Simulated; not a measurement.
**The Ga2S2 monolayer between two gates**

How does the Ga2S2 monolayer take up charge from its gate?

Main program and level: unnamed code; plane-wave DFT, PBE-D3(BJ), built-in PAW.

**1. Set-up**

The cell holds 4 atoms: 2 S and 2 Ga. Its edges and angles: a = 3.588 Å, b = 3.588 Å, c = 39.839 Å, α = 90.0°, β = 90.0°, γ = 120.0°. Vacuum lies along c.

**2. Relaxation**

The starting cell is a guess, so the in-plane lattice and the atoms are relaxed first, with the slab cut off from its images along the normal.

File input.yaml:

```yaml
crystal:
  lattice:
    - [3.588, 0.0, 0.0]
    - [-1.794, 3.1072991488, 0.0]
    - [0.0, 0.0, 39.83875161]
  atoms:
    - { symbol: S, position: [0.3333333333, 0.6666666667, 0.4442910303] }
    - { symbol: Ga, position: [0.0, 0.0, 0.4693765504] }
    - { symbol: Ga, position: [0.0, 0.0, 0.5306234496] }
    - { symbol: S, position: [0.3333333333, 0.6666666667, 0.5557089697] }
  periodic: [true, true, false]
kpoints:
  mp_grid: { grid: [12, 12, 1] }
hamiltonian:
  xc: pbe
  dispersion: d3bj
scf:
  occupations: { method: fermi_dirac, width: 0.05 }
  convergence: { dr2_threshold: 1.0e-09 }
relax:
  f_tol: 0.004
  max_steps: 90
  cell: {}
output:
  write_potential: true
  write_density: true
  volumetric_format: npy
```

On the command line:

```
$ dft run input.yaml --threads 4 --pin off --max-ram 16384MiB --backend cpu --events-out ev --progress --plain --runs-dir out
```

Numbers of over 12 decimals in the logs are rounded to 6 here.

Log:

```text
Warning: relax.cell: scf.convergence.dr2_threshold = 1e-9 eV is looser than the 1.91867183581e-10 eV advised for a relaxation that steers and ends on the stress (1e-10 eV for each atom of the cell: 4, times the square of relax.cell.stress_2d_tol = 0.05 N/m over 14.4 Å (the atoms' height at the walk's start and 5 Å past either face), 3.463e-2 GPa, over a crystal's default 0.05). What an SCF threshold leaves in a stress goes as its square root, and in the free energy as the threshold itself, and one threshold admits the most on a small cell: [figures from the program's tests cut] Set scf.convergence.dr2_threshold to 1.91867183581e-10 eV or tighter. [rest of the remark cut]
Engine: dft, x86_64-unknown-linux-gnu
Pseudopotentials: kind: paw
Pseudopotential: S, paw, valence charge 6, recommended cutoff 420 eV (normal), S.paw
Pseudopotential: Ga, paw, valence charge 13, recommended cutoff 420 eV (normal), Ga.paw
Functional definition: PBE
  parameter kappa = 0.804
  parameter beta = 0.066725
  exchange = pbe_x(kappa = kappa, mu = beta*pi^2/3)
  correlation = pbe_c(beta = beta)
Crystal: 4 atoms, lattice volume = 444.162 Å³
Basis set: ecut = 420 eV, 8527 PW (Γ), exchange–correlation on 48×48×540 points (8 copies of the dense FFT grid, shifted against one another)
Bands: 23, of which v1, the nominal top of the filled ones, is band 19 counted from 1 (18 counted from 0)
Symmetry: 12 space group operations
Space group: P-6m2 (ITA 187), of the structure as read, at distance tolerance 7.6e-5 Å
k-points: 19 of 144 (time reversal used)
Non-local potential: S, projectors of the file, l = 0: 2, l = 1: 2, l = 2: 2
Non-local potential: Ga, projectors of the file, l = 0: 2, l = 1: 2, l = 2: 3, l = 3: 1
PAW form: soft (Blöchl's): semilocal exchange-correlation on the pseudo side does not see the compensation charge
PAW one-centre angular grid: S, 110 points (default); XC on 64 Gauss nodes
PAW one-centre angular grid: Ga, 590 points (default); XC on 64 Gauss nodes
Initial density: superposition of atomic densities (neutral atoms: chi_scale 0, normalization atom), corrected by the library's trained network
Initial wavefunctions: pseudopotential atomic-orbital guess
Functional: x = pbe(κ = 0.804, μ = 0.219515), c = pbe(β = 0.066725)
SCF iter   1: F=—  HF=-9373.543439 eV  |F-HF|=—  |Δ(HF+E_count)|=         —  Δρ=8.86e-4  dr2=5.69e-3  ethr=1.77e-3  ⟨swp⟩=10.9  Hψ=3054  notcnv=0
preconditioner: auto → Resta (q_TF=auto, 1.811 Å⁻¹)  ε∞=1.6  [insulator: Δε(μ)=2.273 eV  Ē_g=14.325 eV  σ=0.050 eV  W_gap=1.00  n_scr=22 (ndim 8)  ℏωp=10.9 eV  f_vac=0.790  D(μ)=0.00/eV (n_scr^D=0)  ε∞_Penn≈1.6  vacuum switching on, ρ_ref=1.5e-2 e/Å³]
SCF iter   2: F=—  HF=-9373.543916 eV  |F-HF|=—  |Δ(HF+E_count)|=   4.77e-4  Δρ=3.53e-4  dr2=1.60e-3  ethr=1.50e-5  ⟨swp⟩=3.2  Hψ=1289  notcnv=0
SCF iter   3: F=—  HF=-9373.543972 eV  |F-HF|=—  |Δ(HF+E_count)|=   5.62e-5  Δρ=2.02e-4  dr2=1.50e-4  ethr=4.22e-6  ⟨swp⟩=3.6  Hψ=903  notcnv=0
SCF iter   4: F=—  HF=-9373.544443 eV  |F-HF|=—  |Δ(HF+E_count)|=   4.71e-4  Δρ=7.06e-5  dr2=1.57e-5  ethr=3.94e-7  ⟨swp⟩=3.5  Hψ=964  notcnv=0
SCF iter   5: F=—  HF=-9373.544602 eV  |F-HF|=—  |Δ(HF+E_count)|=   1.59e-4  Δρ=1.75e-5  dr2=1.06e-6  ethr=4.13e-8  ⟨swp⟩=3.2  Hψ=927  notcnv=0
SCF iter   6: F=—  HF=-9373.544615 eV  |F-HF|=—  |Δ(HF+E_count)|=   1.28e-5  Δρ=5.27e-6  dr2=1.29e-7  ethr=2.78e-9  ⟨swp⟩=2.8  Hψ=1044  notcnv=0
SCF iter   7: F=—  HF=-9373.544615 eV  |F-HF|=—  |Δ(HF+E_count)|=   7.53e-8  Δρ=1.60e-6  dr2=9.00e-9  ethr=3.39e-10  ⟨swp⟩=2.6  Hψ=924  notcnv=0
SCF iter   8: F=—  HF=-9373.544615 eV  |F-HF|=—  |Δ(HF+E_count)|=   1.19e-7  Δρ=4.61e-7  dr2=1.15e-9  ethr=2.63e-12  ⟨swp⟩=12.1  Hψ=3903  notcnv=0
SCF iter   9: F=-9373.544615 eV  HF=-9373.544615 eV  |F-HF|=3.53e-10  |Δ(HF+E_count)|=   5.00e-9  Δρ=7.59e-8  dr2=2.23e-11  ethr=2.63e-12  ⟨swp⟩=9.3  Hψ=2987  notcnv=0
SCF 1 converged in 9 iterations: F = -9373.544615 eV  dr2 = 2.23e-11
  greatest PAW one-centre occupation: 0.994 electrons in one spin orbital (limit 2), on the Ga atom at site 2 (counted from 0), in its partial waves of l = 2
relax step   1: F+E_penalty+E_count = -9373.54461517 eV  Δ(F+E_penalty+E_count) = +0.000e0 eV  max|allowed force component| = 8.357e-1 eV/Å  Δτ_max = 0.0000 Å  P = +2.402 N/m  Ω = 444.162 Å³  fix = [c, alpha, beta]  reactions: c +0.000 N/m  (9 SCF iters, accepted)
Crystal: 4 atoms, lattice volume = 439.226 Å³
Basis set: ecut = 420 eV, 8467 PW (Γ), exchange–correlation on 48×48×540 points (8 copies of the dense FFT grid, shifted against one another)
Initial density: handed on by an earlier stage of this run
Initial wavefunctions: those handed on with the density
iter 1 solved again at ethr=1.12e-4 eV; its pass at ethr=3.10e-3 eV (dr2=4.26e-2 eV) is discarded
SCF iter   1: F=—  HF=-9373.629956 eV  |F-HF|=—  |Δ(HF+E_count)|=         —  Δρ=2.27e-3  dr2=3.89e-2  ethr=1.12e-4  ⟨swp⟩=2.3  Hψ=3247  notcnv=0
preconditioner: auto → Resta (q_TF=auto, 1.814 Å⁻¹)  ε∞=1.6  [insulator: Δε(μ)=2.587 eV  Ē_g=14.154 eV  σ=0.050 eV  W_gap=1.00  n_scr=22 (ndim 8)  ℏωp=10.9 eV  f_vac=0.786  D(μ)=0.00/eV (n_scr^D=0)  ε∞_Penn≈1.6  vacuum switching on, ρ_ref=1.5e-2 e/Å³]
SCF iter   2: F=—  HF=-9373.623348 eV  |F-HF|=—  |Δ(HF+E_count)|=   6.61e-3  Δρ=1.13e-3  dr2=1.18e-2  ethr=1.02e-4  ⟨swp⟩=4.2  Hψ=976  notcnv=0
SCF iter   3: F=—  HF=-9373.621247 eV  |F-HF|=—  |Δ(HF+E_count)|=   2.10e-3  Δρ=6.73e-4  dr2=2.01e-3  ethr=3.11e-5  ⟨swp⟩=3.3  Hψ=824  notcnv=0
SCF iter   4: F=—  HF=-9373.620935 eV  |F-HF|=—  |Δ(HF+E_count)|=   3.12e-4  Δρ=2.60e-4  dr2=2.50e-4  ethr=5.30e-6  ⟨swp⟩=2.3  Hψ=790  notcnv=0
SCF iter   5: F=—  HF=-9373.620912 eV  |F-HF|=—  |Δ(HF+E_count)|=   2.32e-5  Δρ=5.23e-5  dr2=7.89e-6  ethr=6.57e-7  ⟨swp⟩=2.9  Hψ=927  notcnv=0
SCF iter   6: F=—  HF=-9373.620925 eV  |F-HF|=—  |Δ(HF+E_count)|=   1.29e-5  Δρ=1.06e-5  dr2=3.79e-7  ethr=2.08e-8  ⟨swp⟩=2.9  Hψ=1050  notcnv=0
SCF iter   7: F=—  HF=-9373.620937 eV  |F-HF|=—  |Δ(HF+E_count)|=   1.21e-5  Δρ=2.12e-6  dr2=1.94e-8  ethr=9.97e-10  ⟨swp⟩=2.3  Hψ=869  notcnv=0
SCF iter   8: F=—  HF=-9373.620937 eV  |F-HF|=—  |Δ(HF+E_count)|=   1.19e-9  Δρ=4.61e-7  dr2=1.07e-9  ethr=5.10e-11  ⟨swp⟩=3.1  Hψ=1106  notcnv=0
SCF iter   9: F=-9373.620937 eV  HF=-9373.620937 eV  |F-HF|=8.55e-11  |Δ(HF+E_count)|=  8.95e-10  Δρ=1.33e-7  dr2=7.08e-11  ethr=2.63e-12  ⟨swp⟩=10.0  Hψ=3269  notcnv=0
SCF 2 converged in 9 iterations: F = -9373.620937 eV  dr2 = 7.08e-11
  greatest PAW one-centre occupation: 0.995 electrons in one spin orbital (limit 2), on the Ga atom at site 1 (counted from 0), in its partial waves of l = 2
relax step   2: F+E_penalty+E_count = -9373.62093688 eV  Δ(F+E_penalty+E_count) = -7.632e-2 eV  max|allowed force component| = 1.184e-1 eV/Å  Δτ_max = 0.1027 Å  P = +0.918 N/m  Ω = 439.226 Å³  energy of the carried Pulay correction = +2.003e-4 eV  fix = [c, alpha, beta]  reactions: c +0.000 N/m  (9 SCF iters, accepted)
Crystal: 4 atoms, lattice volume = 442.866 Å³
iter 1 solved again at ethr=8.28e-7 eV; its pass at ethr=3.10e-3 eV (dr2=3.14e-4 eV) is discarded
SCF iter   1: F=—  HF=-9373.624392 eV  |F-HF|=—  |Δ(HF+E_count)|=         —  Δρ=2.10e-4  dr2=2.61e-4  ethr=8.28e-7  ⟨swp⟩=3.9  Hψ=3623  notcnv=0
preconditioner: auto → Resta (q_TF=auto, 1.812 Å⁻¹)  ε∞=1.6  [insulator: Δε(μ)=2.561 eV  Ē_g=14.128 eV  σ=0.050 eV  W_gap=1.00  n_scr=22 (ndim 8)  ℏωp=10.9 eV  f_vac=0.787  D(μ)=0.00/eV (n_scr^D=0)  ε∞_Penn≈1.6  vacuum switching on, ρ_ref=1.4e-2 e/Å³]
SCF iter   2: F=—  HF=-9373.624329 eV  |F-HF|=—  |Δ(HF+E_count)|=   6.30e-5  Δρ=9.16e-5  dr2=3.34e-5  ethr=6.87e-7  ⟨swp⟩=2.1  Hψ=582  notcnv=0
SCF iter   3: F=—  HF=-9373.624350 eV  |F-HF|=—  |Δ(HF+E_count)|=   2.07e-5  Δρ=3.45e-5  dr2=1.73e-5  ethr=8.79e-8  ⟨swp⟩=2.9  Hψ=899  notcnv=0
SCF iter   4: F=—  HF=-9373.624349 eV  |F-HF|=—  |Δ(HF+E_count)|=   1.17e-6  Δρ=1.68e-5  dr2=1.92e-6  ethr=4.56e-8  ⟨swp⟩=2.5  Hψ=589  notcnv=0
SCF iter   5: F=—  HF=-9373.624362 eV  |F-HF|=—  |Δ(HF+E_count)|=   1.35e-5  Δρ=4.42e-6  dr2=6.72e-8  ethr=5.05e-9  ⟨swp⟩=3.2  Hψ=909  notcnv=0
SCF iter   6: F=—  HF=-9373.624362 eV  |F-HF|=—  |Δ(HF+E_count)|=   6.97e-8  Δρ=1.44e-6  dr2=6.56e-9  ethr=1.77e-10  ⟨swp⟩=3.4  Hψ=996  notcnv=0
SCF iter   7: F=-9373.624362 eV  HF=-9373.624362 eV  |F-HF|=5.75e-10  |Δ(HF+E_count)|=   5.48e-9  Δρ=3.65e-7  dr2=4.70e-10  ethr=2.63e-12  ⟨swp⟩=10.6  Hψ=3702  notcnv=0
SCF 3 converged in 7 iterations: F = -9373.624362 eV  dr2 = 4.70e-10
  greatest PAW one-centre occupation: 0.995 electrons in one spin orbital (limit 2), on the Ga atom at site 2 (counted from 0), in its partial waves of l = 2
relax step   3: F+E_penalty+E_count = -9373.62436226 eV  Δ(F+E_penalty+E_count) = -3.425e-3 eV  max|allowed force component| = 2.174e-2 eV/Å  Δτ_max = 0.0024 Å  P = +0.301 N/m  Ω = 442.866 Å³  energy of the carried Pulay correction = +5.238e-5 eV  fix = [c, alpha, beta]  reactions: c +0.000 N/m  (7 SCF iters, accepted)
[...]
relax step   4: F+E_penalty+E_count = -9373.62469999 eV  Δ(F+E_penalty+E_count) = -3.377e-4 eV  max|allowed force component| = 2.148e-2 eV/Å  Δτ_max = 0.0014 Å  P = -0.011 N/m  Ω = 445.120 Å³  energy of the carried Pulay correction = -3.862e-5 eV  fix = [c, alpha, beta]  reactions: c -0.000 N/m  (7 SCF iters, accepted)
[...]
relax step   5: F+E_penalty+E_count = -9373.62473820 eV  Δ(F+E_penalty+E_count) = -3.821e-5 eV  max|allowed force component| = 1.552e-3 eV/Å  Δτ_max = 0.0014 Å  P = +0.001 N/m  Ω = 444.979 Å³  energy of the carried Pulay correction = -3.296e-5 eV  fix = [c, alpha, beta]  reactions: c +0.000 N/m  (6 SCF iters, accepted)
Basis set: ecut = 420 eV, 8557 PW (Γ), exchange–correlation on 50×50×540 points (8 copies of the dense FFT grid, shifted against one another)
Initial wavefunctions: pseudopotential atomic-orbital guess (no wavefunctions were taken with the density)
iter 1 solved again at ethr=1.67e-7 eV; its pass at ethr=3.10e-3 eV (dr2=6.36e-5 eV) is discarded
SCF iter   1: F=—  HF=-9373.623374 eV  |F-HF|=—  |Δ(HF+E_count)|=         —  Δρ=4.63e-5  dr2=2.01e-7  ethr=1.67e-7  ⟨swp⟩=5.7  Hψ=5121  notcnv=0
preconditioner: auto → Resta (q_TF=auto, 1.811 Å⁻¹)  ε∞=1.6  [insulator: Δε(μ)=2.542 eV  Ē_g=14.117 eV  σ=0.050 eV  W_gap=1.00  n_scr=22 (ndim 8)  ℏωp=10.9 eV  f_vac=0.787  D(μ)=0.00/eV (n_scr^D=0)  ε∞_Penn≈1.6  vacuum switching on, ρ_ref=1.4e-2 e/Å³]
SCF iter   2: F=—  HF=-9373.624256 eV  |F-HF|=—  |Δ(HF+E_count)|=   8.81e-4  Δρ=2.32e-5  dr2=5.06e-8  ethr=5.29e-10  ⟨swp⟩=3.8  Hψ=1219  notcnv=0
SCF iter   3: F=—  HF=-9373.624758 eV  |F-HF|=—  |Δ(HF+E_count)|=   5.02e-4  Δρ=2.31e-6  dr2=2.26e-8  ethr=1.33e-10  ⟨swp⟩=3.0  Hψ=890  notcnv=0
SCF iter   4: F=-9373.624766 eV  HF=-9373.624765 eV  |F-HF|=5.02e-7  |Δ(HF+E_count)|=   7.33e-6  Δρ=4.33e-7  dr2=7.47e-10  ethr=2.63e-12  ⟨swp⟩=14.4  Hψ=4805  notcnv=0
SCF 6 converged in 4 iterations: F = -9373.624766 eV  dr2 = 7.47e-10
relax step   6: F+E_penalty+E_count = -9373.62476556 eV  Δ(F+E_penalty+E_count) = -2.736e-5 eV  max|allowed force component| = 1.553e-3 eV/Å  Δτ_max = 0.0000 Å  P = +0.000 N/m  Ω = 444.979 Å³  fix = [c, alpha, beta]  reactions: c +0.000 N/m  stress off target by 1.66e-4 N/m on what of the cell is left free  SCF on the basis re-selected at this cell (its energy is not comparable with the rows above)  (4 SCF iters)
basis re-selected at this cell: Δ(F+E_penalty+E_count) = -2.736e-5 eV, ΔP = -0.001 N/m vs the last step (what re-selecting the basis moved, of the pressure what is left beyond the Pulay correction that the steps carried, after the strain that the cell walked since its last selection, with what the two solves' SCF thresholds leave and, on support functions, any second-order correction that the steps lacked; it is no measure of the basis error at this ecutwfc). The dense FFT grid was sized anew with the basis: this SCF ran on 25×25×270 points, the steps before it on 24×24×270, so part of this shift can come from that change (see relax.cell in the input reference). [rest of the remark cut]
WARN: The output density's exchange-correlation potential varies sharply where the density is thin. Do not read a vacuum level from v_tot or v_xc, or from such a field of the output density. On a cell that repeats whose density bears no net charge and no dipole along the vacuum's axis use v_es (v_loc + v_h of the components); under efield.dipole_correction with no amplitude use v_es + v_field, which holds any externa [...]
SCF converged after 4 iterations
Free energy (F): -9373.624766 eV
Harris-Foulkes:  -9373.624765 eV  (|F-HF|=5.02e-7)
Internal energy: -9373.624766 eV  (E = F + TS)
E sigma→0 (E₀):  -9373.624766 eV
Fermi energy:    -4.965057 eV
--- Per-component energies (eV) ---
  E_band       = -608.952996
  E_kinetic    = 443.771568
  E_local      = -97741.914623  (includes V_loc(G=0)·N_el)
  E_nonlocal   = 907.604687
  E_hartree    = 48452.644857
  E_xc         = -331.517807
  E_vxc        = -289.641849  (∫ρ·V_xc dr)
  E_paw        = -5179.312962  (= ΣΔE_a)
  E_vpaw       = -834.066420  (= ΣTr[D̂ρ^β])
  E_aug_tail   = -0.000219  (compensation charges beyond the density's cutoff)
  E_ewald      = 44075.939341
  E_disp       = -0.839607  (pairwise vdW)
  E_smearing   = -0.000000  (= −TS)
  E_closure    = -0.000000  (closes the sum)
  Σ components = -9373.624766   (vs F -9373.624766, Δ=0.00e0)
--- Forces (eV/Å), atoms counted from 1 ---
  atom   1  S      0.00000000     0.00000000    -0.00018569
  atom   2  Ga     0.00000000    -0.00000000     0.00155324
  atom   3  Ga     0.00000000    -0.00000000    -0.00155324
  atom   4  S      0.00000000     0.00000000     0.00018569
  max |Σ_I F_I| component: 5.55e-17 eV/Å
--- 2D stress c σ (N/m, compression-positive) ---
        0.000166       0.000000       0.000000
        0.000000       0.000166       0.000000
        0.000000       0.000000       0.000000
  P = ½ c Tr σ = 0.0002 N/m
--- Band table (eV; the first three rows and the last of 19) ---
  k-point 0: bands = [... 15 lower, -7.0805, -6.9836, -6.9836, -6.3758, -3.6610, -2.5903, -0.8732, -0.8732]
  k-point 1: bands = [... 15 lower, -7.4647, -7.1928, -7.0832, -6.3073, -3.2631, -2.2100, -1.2121, -0.7392]
  k-point 2: bands = [... 15 lower, -8.2795, -7.4736, -7.3345, -6.2712, -2.7160, -2.3532, -0.9703, -0.4841]
  k-point 18: bands = [... 15 lower, -9.9913, -8.4468, -7.8179, -7.6194, -3.5198, -2.3748, -1.2698, -0.4685]
--- Relaxed structure (5 steps of the walk, 5 accepted, 1 SCFs on fresh bases) ---
  F+E_penalty+E_count = -9373.62476556 eV   max|allowed force component| = 1.553e-3 eV/Å   (the final SCF, on the basis selected at the relaxed cell)
  cell:  # Å, volume = 444.9792 Å³
    - [3.591300, 1.83181305803834e-19, 0]
    - [-1.795650, 3.110157, 0]
    - [0, 0, 39.83875161]
  atoms:
    - { symbol: S, position: [0.333333, 0.666667, 0.441821] }
    - { symbol: Ga, position: [0, -3.700743415524894e-17, 0.469246] }
    - { symbol: Ga, position: [0, -3.700743415524894e-17, 0.530754] }
    - { symbol: S, position: [0.333333, 0.666667, 0.558179] }
```

The job ended after 22 s (4 threads of Intel Xeon Platinum 8488C (Sapphire Rapids), shared host; peak memory 0.81 GiB).

The steps of the relaxation:

| step | energy less that of the first step (eV) | largest force component (eV/Å) | volume (Å³) |
| --- | --- | --- | --- |
| 1 | 0.0000 | 0.8357 | 444.16 |
| 2 | -0.0763 | 0.1184 | 439.23 |
| 3 | -0.0797 | 0.0217 | 442.87 |
| 4 | -0.0801 | 0.0215 | 445.12 |
| 5 | -0.0801 | 0.0016 | 444.98 |
| 6* | -0.0802 | 0.0016 | 444.98 |

Relaxation steps marked * repeat the geometry before them on a plane-wave basis chosen anew for their cell, so energy and pressure can jump there.

Forces are held to the 12 operations that the run works with; a distortion that breaks them can't arise in this run.

```csv
cell as run,before,after,change
a (Å),3.588,3.591,+0.1 %
b (Å),3.588,3.591,+0.1 %
```

The atoms that moved most (Å, along periodic axes as changes of fractional coordinates times the final cell, across vacuum about the mean position):

```
atom     dx     dy      dz  length
  S4  0.000  0.000   0.098   0.098
  S1  0.000  0.000  -0.098   0.098
 Ga2  0.000  0.000  -0.005   0.005
 Ga3  0.000  0.000   0.005   0.005
```

Final coordinates:

```cif
data_structure
_symmetry_space_group_name_H-M 'P 1'
_symmetry_Int_Tables_number 1
_cell_length_a 3.5913
_cell_length_b 3.5913
_cell_length_c 39.8388
_cell_angle_alpha 90.000
_cell_angle_beta 90.000
_cell_angle_gamma 120.000
_cell_volume 444.98
loop_
_atom_site_label
_atom_site_type_symbol
_atom_site_fract_x
_atom_site_fract_y
_atom_site_fract_z
_atom_site_occupancy
S1 S 0.33333 0.66667 0.44182 1
Ga2 Ga 0.00000 0.00000 0.46925 1
Ga3 Ga 0.00000 0.00000 0.53075 1
S4 S 0.33333 0.66667 0.55818 1
```

This step gave:

| Quantity | Value |
| --- | --- |
| gap on the k-mesh | 2.542 eV |

The lattice constant a goes from 3.588 to 3.591 Å.

(Part 1 of 3 ends here.)

[Logs are printed without paths, hosts, clocks, repeated set-up lines and the standing remarks that a program may print on its own settings, such as how far it seeks lower states.]

[Hosts, paths, dates, database ids (printed as entryN), source tags and the programs' standing remarks are cut or masked in the printed files.]

[Maps of the electrostatic potential energy from the program leave out the sawtooth potential of an applied field or a dipole correction, so their vacuum need not be flat; planar profiles and work functions include it.]
